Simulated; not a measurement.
# TaO2 monolayer (1T): from the cell to its phonons

Wanted: vibrations and spectra of TaO2 monolayer (1T); the cell is already relaxed. After the zone centre comes a 6×6×1 q mesh on a 18×18×1 k mesh.

Method: DFT PBE, scalar-relativistic, plane waves, PAW.

## (1) The starting structure

The cell holds 3 atoms: 1 Ta and 2 O. Cell: a = 3.043 Å, b = 3.043 Å, c = 28.308 Å, α = 90.0°, β = 90.0°, γ = 120.0°. Vacuum lies along c.

## (2) Zone-centre response

The cell comes from relaxations at this level that are not shown. The zone centre comes first: it holds the modes that light can see, as far as symmetry allows. No field response is asked, since the mesh shows no gap.

The input, input.yaml:

```yaml
crystal:
  lattice:
    - [3.0429277057, 0.0, 0.0]
    - [-1.5214638529, 2.635252695, 0.0]
    - [0.0, 0.0, 28.308]
  atoms:
    - { symbol: Ta, position: [0.0, 0.0, 0.3532570298] }
    - { symbol: O, position: [0.3333333333, 0.6666666667, 0.392836811] }
    - { symbol: O, position: [0.6666666667, 0.3333333333, 0.3136772486] }
  periodic: [true, true, false]
kpoints:
  mp_grid: { grid: [18, 18, 1] }
hamiltonian:
  xc: pbe
scf:
  occupations: { method: methfessel_paxton, width: 0.15 }
output:
  eigenvalues: true
phonons:
  method: dfpt
```

The run is started by

```
$ dft run input.yaml --threads 8 --pin off --max-ram 14336MiB --backend cpu --events-out ev --progress --plain --runs-dir out
```

Numbers of over 12 decimals in the logs are rounded to 6 here.

The program printed:

```text
Warning: crystal.symmetry: narrowed to the stabiliser of the run's FFT grids — unitary ops 12 → 6. A phonons.method: dfpt run fills in the rows of the dynamical matrix that it does not solve by its symmetry operations, which is exact only for operations that map its FFT grids onto themselves: filled in by any other, the frequencies could depend on the order in which like atoms are typed, or, by more than the grids' own error, on where the crystal sits among the grids' points. Excluded: 6 operations. The run can therefore solve more perturbations, solve them on more k-points, or both, and cost more. [rest of the remark cut]
Engine: dft, aarch64-unknown-linux-gnu
Pseudopotentials: kind: paw
Pseudopotential: Ta, paw, valence charge 13, recommended cutoff 420 eV (normal), Ta.paw
Pseudopotential: O, paw, valence charge 6, recommended cutoff 420 eV (normal), O.paw
Functional definition: PBE
  parameter kappa = 0.804
  parameter beta = 0.066725
  exchange = pbe_x(kappa = kappa, mu = beta*pi^2/3)
  correlation = pbe_c(beta = beta)
Crystal: 3 atoms, lattice volume = 226.999 Å³
Basis set: ecut = 420 eV, 4403 PW (Γ), exchange–correlation on 48×48×384 points (8 copies of the dense FFT grid, shifted against one another)
Bands: 17, of which v1, the nominal top of the filled ones, is band 13 counted from 1 (12 counted from 0)
Symmetry: 12 space group operations
k-points: 91 of 324 (irreducible under 2 space group operations, time reversal used)
Non-local potential: Ta, projectors of the file, l = 0: 3, l = 1: 2, l = 2: 2, l = 3: 1
Non-local potential: O, projectors of the file, l = 0: 2, l = 1: 2, l = 2: 1
PAW form: soft (Blöchl's): semilocal exchange-correlation on the pseudo side does not see the compensation charge
PAW one-centre angular grid: Ta, 590 points (default); XC on 64 Gauss nodes
PAW one-centre angular grid: O, 110 points (default); XC on 64 Gauss nodes
Initial density: superposition of atomic densities (neutral atoms: chi_scale 0, normalization atom), corrected by the library's trained network
Initial wavefunctions: pseudopotential atomic-orbital guess
Functional: x = pbe(κ = 0.804, μ = 0.219515), c = pbe(β = 0.066725)
SCF iter   1: F=—  HF=-11069.082569 eV  |F-HF|=—  |Δ(HF+E_count)|=         —  Δρ=2.93e-3  dr2=1.35e-2  ethr=1.77e-3  ⟨swp⟩=11.7  Hψ=13312  notcnv=0
preconditioner: auto → LDOS  [metal: Δε(μ)=0.052 eV  Ē_g=11.991 eV  σ=0.150 eV  W_gap=0.28  n_scr=16 (ndim 8)  ℏωp=10.2 eV  f_vac=0.815  D(μ)=2.52/eV (n_scr^D=12)  β→1.0]
SCF iter   2: F=—  HF=-11069.083617 eV  |F-HF|=—  |Δ(HF+E_count)|=   1.05e-3  S|Δr|=    0.00e0  Δρ=1.27e-3  dr2=2.09e-3  ethr=5.41e-5  ⟨swp⟩=3.4  Hψ=4283  notcnv=0
SCF iter   3: F=—  HF=-11069.083254 eV  |F-HF|=—  |Δ(HF+E_count)|=   3.63e-4  S|Δr|=    0.00e0  Δρ=3.41e-4  dr2=2.60e-4  ethr=8.38e-6  ⟨swp⟩=3.3  Hψ=3145  notcnv=0
SCF iter   4: F=—  HF=-11069.083283 eV  |F-HF|=—  |Δ(HF+E_count)|=   2.91e-5  S|Δr|=    0.00e0  Δρ=9.89e-5  dr2=2.68e-5  ethr=1.04e-6  ⟨swp⟩=3.1  Hψ=2970  notcnv=0  defer=1
SCF iter   5: F=—  HF=-11069.083283 eV  |F-HF|=—  |Δ(HF+E_count)|=   2.45e-7  S|Δr|=    0.00e0  Δρ=2.32e-5  dr2=1.17e-6  ethr=1.07e-7  ⟨swp⟩=3.4  Hψ=3124  notcnv=0  defer=1
SCF iter   6: F=—  HF=-11069.083375 eV  |F-HF|=—  |Δ(HF+E_count)|=   9.24e-5  S|Δr|=    0.00e0  Δρ=3.84e-6  dr2=3.34e-8  ethr=4.68e-9  ⟨swp⟩=3.6  Hψ=3503  notcnv=0  defer=1
SCF iter   7: F=—  HF=-11069.083375 eV  |F-HF|=—  |Δ(HF+E_count)|=   2.05e-7  S|Δr|=    0.00e0  Δρ=4.74e-7  dr2=3.38e-10  ethr=1.33e-10  ⟨swp⟩=3.7  Hψ=3590  notcnv=0  defer=1
SCF iter   8: F=—  HF=-11069.083375 eV  |F-HF|=—  |Δ(HF+E_count)|=   1.57e-8  S|Δr|=    0.00e0  Δρ=8.43e-8  dr2=1.46e-11  ethr=1.35e-12  ⟨swp⟩=4.0  Hψ=3983  notcnv=0  defer=1
SCF iter   9: F=-11069.083375 eV  HF=-11069.083375 eV  |F-HF|=2.18e-11  |Δ(HF+E_count)|=  3.42e-10  S|Δr|=    0.00e0  Δρ=1.20e-8  dr2=2.98e-13  ethr=1.00e-12  ⟨swp⟩=15.7  Hψ=13023  notcnv=0
SCF 1 converged in 9 iterations: F = -11069.083375 eV  dr2 = 2.98e-13
  greatest PAW one-centre occupation: 0.999 electrons in one spin orbital (limit 2), on the Ta atom at site 0 (counted from 0), in its partial waves of l = 0
DFPT response loops at Γ: preconditioner auto → none (partly filled bands, converged f_vac=0.814); β = 0.50; Broyden in place of MSR1
SCF converged after 9 iterations
Stability not checked: this state was not tested for a lower state beside it, because cold or Methfessel-Paxton smearing, or corrected tetrahedra, fill the levels in a way that the test cannot read (fill_not_monotonic; see scf.lower_state_search)
Free energy (F): -11069.083375 eV
Harris-Foulkes:  -11069.083375 eV  (|F-HF|=2.18e-11)
Internal energy: -11069.080782 eV  (E = F + TS)
E sigma→0 (E₀):  -11069.082727 eV
Entropy (-TS):   -0.002593 eV (-0.864 meV/atom)
Fermi energy:    -5.067217 eV
--- Per-component energies (eV) ---
  E_band       = -638.561344
  E_kinetic    = 714.748390
  E_local      = -43806.004742  (includes V_loc(G=0)·N_el)
  E_nonlocal   = 109.718891
  E_hartree    = 21459.112994
  E_xc         = -365.368560
  E_vxc        = -391.412613  (∫ρ·V_xc dr)
  E_paw        = -8712.350311  (= ΣΔE_a)
  E_vpaw       = -183.842309  (= ΣTr[D̂ρ^β])
  E_aug_tail   = 0.005102  (compensation charges beyond the density's cutoff)
  E_ewald      = 19531.057455
  E_smearing   = -0.002593  (= −TS)
  E_closure    = 0.000000  (closes the sum)
  Σ components = -11069.083375   (vs F -11069.083375, Δ=0.00e0)
--- Band table (eV; the first three rows and the last of 91) ---
  k-point 0: bands = [... 9 lower, -9.6291, -9.1417, -9.1417, -4.9293, -4.9293, -3.4390, -2.3279, -0.4677]
  k-point 1: bands = [... 9 lower, -9.5638, -9.3147, -9.2039, -4.9448, -4.8388, -3.4278, -2.1924, -0.5541]
  k-point 2: bands = [... 9 lower, -9.7939, -9.3772, -9.3641, -5.0048, -4.5921, -3.4012, -1.8225, -0.7561]
  k-point 90: bands = [... 9 lower, -10.8093, -10.4619, -9.5477, -4.5792, -4.0568, -2.5585, 0.1500, 0.5133]
--- Phonons (Γ-DFPT): 6 representative perturbations + reference, on 91 of 324 k-points (Σ response iterations 31) ---
  ASR residual: 3.992e-5 → 0.000e0 eV/Å²; symmetrization residual: 1.085e-5 eV/Å²
  The last average, over the group as it would stand without the narrowing to the FFT grids, took up to 1.063e-6 eV/Å² of the zone centre's force constants
  ASR residual per site (eV/Å²): 3.99e-5 5.81e-6 7.56e-6
  Γ frequencies (cm⁻¹): 0.00 0.00 0.00 313.19 313.19 316.36 316.36 568.31 593.73
  non-analytic LO–TO correction: not included (Born effective charges unavailable; polar crystals: no LO–TO splitting at Γ)
```

It took 33 s on 8 threads of Arm Neoverse V2, shared host; peak memory 1.5 GiB; 4 min of CPU time.

This step gave:

```
gap on the k-mesh                                       : 0 eV
sum-rule residual before enforcement                    : 3.99e-5 eV/Å²
point group                                             : -3m
area per atom                                           : 2.673 Å²
highest optical mode at the zone centre (no LO-TO term) : 593.7 cm⁻¹
lowest optical zone-centre mode                         : 313.2 cm⁻¹
```

Patterns of degenerate modes are one choice out of their space. The modes at Γ (shares of kinetic energy by element, %):

```csv
mode,frequency (cm⁻¹),symmetry,Ta %,O %
1,0.0,acoustic,85,15
2,0.0,acoustic,85,15
3,0.0,acoustic,85,15
4,313.2,Eu,15,85
5,313.2,Eu,15,85
6,316.4,Eg,0,100
7,316.4,Eg,0,100
8,568.3,A1g,0,100
9,593.7,A2u,15,85
```

Displacements in mode 4 (313.2 cm⁻¹), the largest set to 1:
```
Ta1 -0.18 -0.02  0.00
O2   1.00  0.09  0.00
O3   1.00  0.09  0.00
```

Displacements in mode 6 (316.4 cm⁻¹), the largest set to 1:
```
Ta1  0.00  0.00  0.00
O2  -1.00 -0.57  0.00
O3   1.00  0.57  0.00
```

Before it was imposed, the acoustic sum rule was missed by 4.0e-5 eV/Å². Small misses are needed for a sound result but don't prove that mesh and cutoff are converged. The lowest optical mode is real, 313 cm⁻¹.

## (3) The dispersion

Stability and thermal properties need the whole zone. Linear response on a 6×6×1 q mesh gives force constants as far as a supercell of that size would.

Changes to input.yaml since step 2:

```diff
@@ -20 +20,10 @@
   method: dfpt
+  qmesh: [6, 6, 1]
+  temperatures: { t_max: 1000, t_step: 50 }
+  qpath:
+    path:
+      - [0.0, 0.0, 0.0]
+      - [0.5, 0.0, 0.0]
+      - [0.33333333, 0.33333333, 0.0]
+      - [0.0, 0.0, 0.0]
+    npoints: 10
```

The program printed:

```text
[...]
Crystal: 3 atoms, lattice volume = 226.999 Å³
Basis set: ecut = 420 eV, 4403 PW (Γ), exchange–correlation on 48×48×384 points (8 copies of the dense FFT grid, shifted against one another)
Bands: 17, of which v1, the nominal top of the filled ones, is band 13 counted from 1 (12 counted from 0)
Symmetry: 12 space group operations
k-points: 37 of 324 (irreducible under 6 space group operations, time reversal used)
[...]
SCF iter   1: F=—  HF=-11069.082388 eV  |F-HF|=—  |Δ(HF+E_count)|=         —  Δρ=2.91e-3  dr2=1.33e-2  ethr=1.77e-3  ⟨swp⟩=11.6  Hψ=5380  notcnv=0
[...]
SCF iter   9: F=-11069.083375 eV  HF=-11069.083375 eV  |F-HF|=2.36e-11  |Δ(HF+E_count)|=  5.15e-10  S|Δr|=    0.00e0  Δρ=1.77e-8  dr2=8.34e-13  ethr=1.00e-12  ⟨swp⟩=15.8  Hψ=5301  notcnv=0
SCF 1 converged in 9 iterations: F = -11069.083375 eV  dr2 = 8.34e-13
[...]
phonons: the bands overlap, so this run is a metal and interpolates without the dipole-dipole term. If the crystal is really an insulator or semiconductor, its LO-TO splitting is missing
NSCF: frozen V_eff on 37 k-points
WARN: eigensolver did not converge (k=0): 1 band(s) unlocked after 2 eigensolves, warm-restarted (20 sweeps on the last) at ethr=1.13e-12 eV (storage-precision floor; scheduled 1.00e-12 eV) (lowest unlocked band 16, counted from 0; max residual 1.64e-3 eV among the unlocked bands, 1.64e-3 eV over every band; other slots of this pass that fall short are told together in one closing line; warning suppressed until the next SCF loop or pass starts)
WARN: eigensolver did not converge in 4 slots of this pass, the one above among them; of largest residual over every band (k=0): 1 band(s) unlocked (lowest unlocked band 16, counted from 0; max residual 1.64e-3 eV among the unlocked bands, 1.64e-3 eV over every band); of lowest unlocked band (k=0): band 16
[...]
DFPT response loops at q = (0, 0, 0) (fractional): preconditioner auto → none (partly filled bands, converged f_vac=0.814); β = 0.50; Broyden in place of MSR1
[...]
SCF converged after 9 iterations
[...]
Free energy (F): -11069.083375 eV
[...]
Internal energy: -11069.080782 eV  (E = F + TS)
E sigma→0 (E₀):  -11069.082727 eV
Entropy (-TS):   -0.002593 eV (-0.864 meV/atom)
Fermi energy:    -5.067218 eV
[...]
--- Band table (eV; the first three rows and the last of 37) ---
  k-point 0: bands = [... 9 lower, -9.6291, -9.1417, -9.1417, -4.9293, -4.9293, -3.4390, -2.3279, -0.4677]
  k-point 1: bands = [... 9 lower, -9.5638, -9.3147, -9.2039, -4.9448, -4.8388, -3.4278, -2.1924, -0.5541]
  k-point 2: bands = [... 9 lower, -9.7939, -9.3772, -9.3641, -5.0048, -4.5921, -3.4012, -1.8225, -0.7561]
  k-point 36: bands = [... 9 lower, -10.4890, -10.4890, -9.8678, -4.1450, -3.6116, -3.6116, 0.6087, 0.6087]
--- Phonons (Γ-DFPT): 6 representative perturbations + reference (Σ response iterations 31) ---
  ASR residual: 5.274e-5 → 0.000e0 eV/Å²; symmetrization residual: 7.160e-6 eV/Å²
[...]
ASR residual per site (eV/Å²): 5.27e-5 6.34e-6 6.68e-6
  Γ frequencies (cm⁻¹): 0.00 0.00 0.00 313.19 313.19 316.36 316.36 568.31 593.73
--- Phonons (arbitrary-q DFPT): 7 irreducible q on the 6×6×1 mesh ---
  q = [0.0000, 0.0000, 0.0000] (star 1, of the zone-centre solve; hermiticity 4.06e-7, symmetrization 3.87e-11, taken by the last average 2.81e-8): 0.00 0.00 0.00 313.19 313.19 316.36 316.36 568.31 593.73
  q = [0.0000, 0.1667, 0.0000] (star 6, 9 solved perturbations on 171 of 324 k-point pairs; hermiticity 4.79e-7, symmetrization 1.46e-10, taken by the last average 4.08e-8): -171.76 -67.61 22.08 213.49 255.84 284.95 315.93 524.65 553.70
[...]
q = [0.1667, 0.1667, 0.0000] (star 6, 6 solved perturbations in 1485 linear systems a pass and spin channel, the states on 324 of 324 k-point pairs; hermiticity 8.16e-7, symmetrization 1.87e-10, taken by the last average 1.75e-7): -279.94 -71.94 58.39 215.35 296.33 321.76 328.83 498.24 536.44
[...]
sum rule: each row above includes the acoustic sum rule's correction from the zone centre's row sums; it moved no ω² by more than (0.34 cm⁻¹)²
  mesh force constants: q→R imaginary residual 6.34e-18; ASR residual 5.274e-5 → 0.000e0 eV/Å²; symmetrization residual 5.329e-15 eV/Å²
  interpolated dispersion: 31 rows × 9 modes
  density of states and harmonic sums: on the 24×24×1 q-mesh, interpolated from the force constants of a 6×6×1 supercell (no non-analytic term)
  largest difference from the sums on the solved wave vectors: F 4.74e-2 eV, S 6.26e-5 and C_V 1.53e-5 eV/K
  zero-point energy: 0.147618 eV/cell   skipped modes (ω ≤ 0): 107, of them read as no rigid motion or as one in doubt: 104 (1.762e0 modes/cell left out, lowest -318.70 cm⁻¹)   left out of the sums: 1.96e-1 of the cell's modes: C_V's classical limit lies that fraction below 3 k_B per atom; for a crystal, a wire or a layer, F and S can be off by more, and a phonons.interpolated_qmesh denser along its periods is the remedy for the sampling
```

It took 8.3 min on 8 threads; peak memory 2.7 GiB.

This step gave:

| Item | Value |
| --- | --- |
| sum-rule residual before enforcement | 5.27e-5 eV/Å² |
| lowest frequency on the path | -320.7 cm⁻¹ |
| highest frequency on the path or at a solved wavevector | 593.7 cm⁻¹ |
| lowest mode on the q mesh (acoustic modes at Γ apart) | -318.7 cm⁻¹ |

Frequencies (cm⁻¹) solved at each irreducible wavevector; negative means imaginary. Frequencies by wavevector, by row:

```csv
q in reciprocal lattice units,star,mode 1,mode 2,mode 3,mode 4,mode 5,mode 6,mode 7,mode 8,mode 9
0 0 0,1,0,0,0,313.2,313.2,316.4,316.4,568.3,593.7
0 0.1667 0,6,-171.8,-67.6,22.1,213.5,255.8,284.9,315.9,524.6,553.7
0 0.3333 0,6,-318.7,-69.5,49.2,298.9,305.5,329.4,340,476.9,535.5
0 -0.5 0,3,-189.6,88.8,103.4,321.6,354.9,383.6,394.8,470.9,530.3
0.1667 0.1667 0,6,-279.9,-71.9,58.4,215.3,296.3,321.8,328.8,498.2,536.4
0.1667 0.3333 0,12,-161.6,-81.7,82.2,269.1,319.6,371.4,412.3,476.6,523.6
0.3333 0.3333 0,2,-16,-16,91.3,303.9,350.2,407.7,407.7,498.4,498.4
```

[end of part 1 of 2]

[Logs are printed without paths, hosts, clocks, repeated set-up lines and the standing remarks that a program may print on its own settings, such as how far it seeks lower states.]

[Hosts, paths, dates, database ids (printed as entryN), source tags and the programs' standing remarks are cut or masked in the printed files.]
